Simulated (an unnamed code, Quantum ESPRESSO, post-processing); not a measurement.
# 1T-NbSSe, 1 layer: response to a perpendicular field, part 2 of 2

How does 1T-NbSSe, 1 layer respond to a gate-like field without added charge?

Quantum ESPRESSO 7.5; plane-wave DFT, LDA, GBRV ultrasoft pseudopotentials; geometry and cross-check by the unnamed code with PAW datasets.

So far. Step 13 (Band structure: field 0.3 V/Å): Upper empty bands that drop with the field can be states of the vacuum, held by the sawtooth; they depend on the cell's width. Step 14 (Valence density): The density integrates to 25.000 electrons, as the 25 of the input ask.

### 17. Polarisability from the dipole between 0 and 0.1 V/A (continued)

Change of the potential energy, second field less first against z:

```csv
z (Å),"change of the potential energy, second field less first (eV)"
0.0,-0.371
0.5,-0.702
1.0,-0.652
1.5,-0.602
2.0,-0.552
2.5,-0.502
3.0,-0.452
3.5,-0.402
4.0,-0.352
4.5,-0.302
5.0,-0.252
5.5,-0.202
6.0,-0.153
6.5,-0.106
7.0,-0.0630
7.5,-0.0302
8.0,-0.0125
8.5,-0.00545
9.0,-0.00287
9.5,-0.00310
10.0,-0.00173
10.5,0.00199
11.0,0.00420
11.5,0.00567
12.0,0.00975
12.5,0.0190
13.0,0.0422
13.5,0.0797
14.0,0.125
14.5,0.173
15.0,0.223
15.5,0.273
16.0,0.323
16.5,0.373
17.0,0.423
17.5,0.473
18.0,0.523
18.5,0.573
19.0,0.623
19.5,0.673
20.0,0.442
```

### 18. Dipole against field

Table of dipole along the normal, dipole moment by applied field:

```csv
applied field (V/Å),"dipole along the normal, dipole moment (e·Å)"
0.000,-0.0220
0.100,0.00772
0.200,0.0375
0.300,0.0673
```

### 19. Cross-check with the unnamed code: field 0.1 V/Å

As a check, the same structure is run in the unnamed code.

Level of this step: plane-wave DFT, PBE, unnamed-code PAW (unnamed code).

input.yaml reads:

```yaml
crystal:
  lattice:
    - [3.438121689, 0.0, 0.0]
    - [-1.7190608445, 2.977500724, 0.0]
    - [0.0, 0.0, 20.4627737684]
  atoms:
    - { symbol: Se, position: [0.6666666667, 0.3333333333, 0.4219522563] }
    - { symbol: Nb, position: [0.0, 0.0, 0.5053260778] }
    - { symbol: S, position: [0.3333333333, 0.6666666667, 0.5782700901] }
kpoints:
  mp_grid: { grid: [12, 12, 1] }
hamiltonian:
  xc: pbe
scf:
  occupations: { method: fermi_dirac, width: 0.054 }
  convergence: { dr2_threshold: 1.0e-09 }
efield:
  axis: 3
  dipole_correction: true
  ramp_position: 0.97
  ramp_width: 0.04
  amplitude: 0.1
output:
  write_potential: true
  write_density: true
  volumetric_format: npy
```

The run is started by

```console
$ dft run input.yaml --threads 4 --pin off --max-ram 8192MiB --backend cpu --events-out ev --progress --plain --runs-dir out
```

It took 2.2 s on 4 threads of Intel Xeon 6975P-C (Granite Rapids), shared host; peak memory 0.53 GiB; 7.8 s of CPU time.

Numbers from this step:

| Quantity | Value |
| --- | --- |
| free energy | -10926.2061 eV |
| energy at zero smearing | -10926.1968 eV |
| smearing term TS | 0.01856 eV |
| Fermi energy | -0.3980 eV |
| dipole along the normal | 0.005216 e·Å |

At 0.1 V/Å the unnamed code's dipole is 0.0052 e Å against 0.0077 from pw.x, under another functional.

### 20. The same in the unnamed code: field -0.1 V/Å

input.yaml, as its differences from the input of step 19:

```diff
@@ -21,3 +21,3 @@
   ramp_width: 0.04
-  amplitude: 0.1
+  amplitude: -0.1
 output:
```

Elapsed: 2.1 s, on 4 threads; peak memory 0.56 GiB.

Read from the output:

| Quantity | Value |
| --- | --- |
| free energy | -10926.2110 eV |
| energy at zero smearing | -10926.2018 eV |
| smearing term TS | 0.01842 eV |
| Fermi energy | -0.4201 eV |
| dipole along the normal | -0.05415 e·Å |

### 21. Dipole against field, the unnamed code

Dipole along the normal, dipole moment against applied field:

```csv
applied field (V/Å),"dipole along the normal, dipole moment (e·Å)"
-0.1000,-0.0541
0.0000,-0.0245
0.1000,0.00522
```

### 22. Ground state, with K_POINTS = [8, 8, 1] and conv_thr = 1e-05

How much does a setting matter? One run is repeated with a change.

Level of this step: plane-wave DFT, LDA, GBRV ultrasoft pseudopotentials (Quantum ESPRESSO 7.5).

f1.w0.in reads:

```
&control
  prefix = 'f1.w0'
  outdir = './out'
  pseudo_dir = './pseudo'
  calculation = 'scf'
  tprnfor = .true.
  tefield = .true.
  dipfield = .true.
/
&system
  ibrav = 0
  nat = 3
  ntyp = 3
  ecutwfc = 40
  ecutrho = 200
  occupations = 'smearing'
  smearing = 'fd'
  degauss = 0.004
  edir = 3
  emaxpos = 0.97
  eopreg = 0.04
  eamp = 0.00194469
/
&electrons
  conv_thr = 1e-05
  mixing_beta = 0.4
  electron_maxstep = 120
  mixing_mode = 'plain'
/
ATOMIC_SPECIES
  Se  78.9710  se_lda_v1.uspp.F.UPF
  Nb  92.9064  nb_lda_v1.uspp.F.UPF
  S   32.0600  s_lda_v1.4.uspp.F.UPF
CELL_PARAMETERS angstrom
  3.43812168898801 0.00000000000000 0.00000000000000
  -1.71906084449401 2.97750072396588 -0.00000000000000
  0.00000000000000 0.00000000000000 20.46277376840000
ATOMIC_POSITIONS crystal
  Se  0.666666666667 0.333333333333 0.421952256277
  Nb  -0.000000000000 0.000000000000 0.505326077784
  S   0.333333333333 0.666666666667 0.578270090139
K_POINTS automatic
  8 8 1 0 0 0
```

The run is started by

```console
$ OMP_NUM_THREADS=1 mpirun -n 4 pw.x -nk 4 -in f1.w0.in > f1.w0.out
```

The changed values were drawn from a wide range, not chosen for quality; the comparison shows what they did here together.

Beside the run it was changed from:

```csv
quantity,this run,unchanged run,difference
dipole along the normal (e·Å),0.006079,0.007724,-0.0016
free energy (eV),-2524.761,-2524.788,0.026
SCF iterations,8,9,
```

The free energy moves by +8.7 meV an atom.

This run starts from superposed atoms, the unchanged one from a saved density, so their iteration counts don't compare.

The physical values in this table move by up to 21 %.

### 23. By hand

α = Δp/E = (0.00772 − (-0.02203)) e Å / 0.1 V/Å = 0.2975 e Å²/V; times e/(4πε₀) = 14.40 V Å this is 4.284 Å³. With A = 10.237 Å², 4πα/A = 5.259 Å.

### 24. Outcome

* polarisability along the normal, a cell: 4.28 Å³
* sheet polarisability 4πα/A: 5.26 Å
* dipole without a field: -0.022 e·Å

**Reading.** The sheet answers a field with a polarisability of 4.28 Å³ a cell, or 4πα/A = 5.26 Å (LDA, GBRV ultrasoft). In pw.x the dipole follows the field linearly over the range tried. A perfect conductor 5.26 Å thick would screen alike; the outer atoms lie 3.20 Å apart. At 0.1 V/Å the sheet takes 0.526 eV off the potential drop. Quantum ESPRESSO and the unnamed code give 4.284 and 4.274 Å³ for the polarisability (pw.x from 0 and 0.1 V/Å, the unnamed code from ±0.1 V/Å, under PBE), which agree. The ions stay at their zero-field places, so this is the electrons' response alone. Without a field the sheet has no gap. Spin-orbit coupling is left out; depending on the atoms that carry the levels of interest, it can split and shift them by tens to hundreds of meV. The runs have no spin polarisation although the electron count is odd.

[Logs are printed without paths, hosts, clocks, repeated set-up lines and the standing remarks that a program may print on its own settings, such as how far it seeks lower states.]

[Hosts, paths, dates, database ids (printed as entryN), source tags and the programs' standing remarks are cut or masked in the printed files.]

[Maps of the electrostatic potential energy from the unnamed code leave out the sawtooth potential of an applied field or a dipole correction, so their vacuum need not be flat; planar profiles and work functions include it.]
